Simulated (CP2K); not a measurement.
Consider nitrogen trifluoride at its PBE geometry (Å).

```xyz
4

F     1.2362   -0.2667   -0.2149
N     0.0215   -0.0062    0.4692
F    -0.3988    1.2006   -0.1257
F    -0.8589   -0.9277   -0.1286
```

Method: CP2K XAS_TDP, all-electron GAPW, PBEh(45%), aug-cc-pVTZ, TDA, GW2X-corrected core level, no relativity.

Where do the N K-edge lines lie, and how strong are they?

Leading lines: N2 405.59 eV. The leading line of an atom is its first one with 35 % of the strongest within 2.5 eV of its lowest line over the strength cut. Core ionisation energies at this level: N2 413.98 eV.

The first six lines of each atom computed with a strength over 0.0015:

| atom | energy (eV) | states | strength, one atom | above the computed threshold |
| --- | --- | --- | --- | --- |
| N2 (bonded to 3 F) | 405.59 | 1 | 0.0979 |  |
|  | 405.64 | 1 | 0.0979 |  |
|  | 406.74 | 1 | 0.0604 |  |
|  | 412.80 | 1 | 0.0023 |  |
|  | 413.87 | 1 | 0.0019 |  |
|  | 413.92 | 2 | 0.0044 |  |

Lines are vertical, at one geometry, with no vibrational structure. GW2X ionisation energies and lines can be off by 1 to 2 eV either way, and a good line position may hide errors that cancel. These values hold no scalar relativity, about 0.2 eV for N 1s. Rydberg lines, and the discretised continuum above threshold, depend on the basis and the box.

Run time: 21 s on 2 threads of Arm Neoverse V1, shared host (CP2K, core-level spectrum, PBEh(45%), all-electron, F3N, 4 atoms, basis aug-cc-pVTZ).

[Banner, clock and machine lines of the logs are left out without a mark of their own.]

[Logs are printed without paths, hosts, clocks, repeated set-up lines and the standing remarks that a program may print on its own settings, such as how far it seeks lower states.]

[Hosts, paths, dates, database ids (printed as entryN), source tags and the programs' standing remarks are cut or masked in the printed files.]
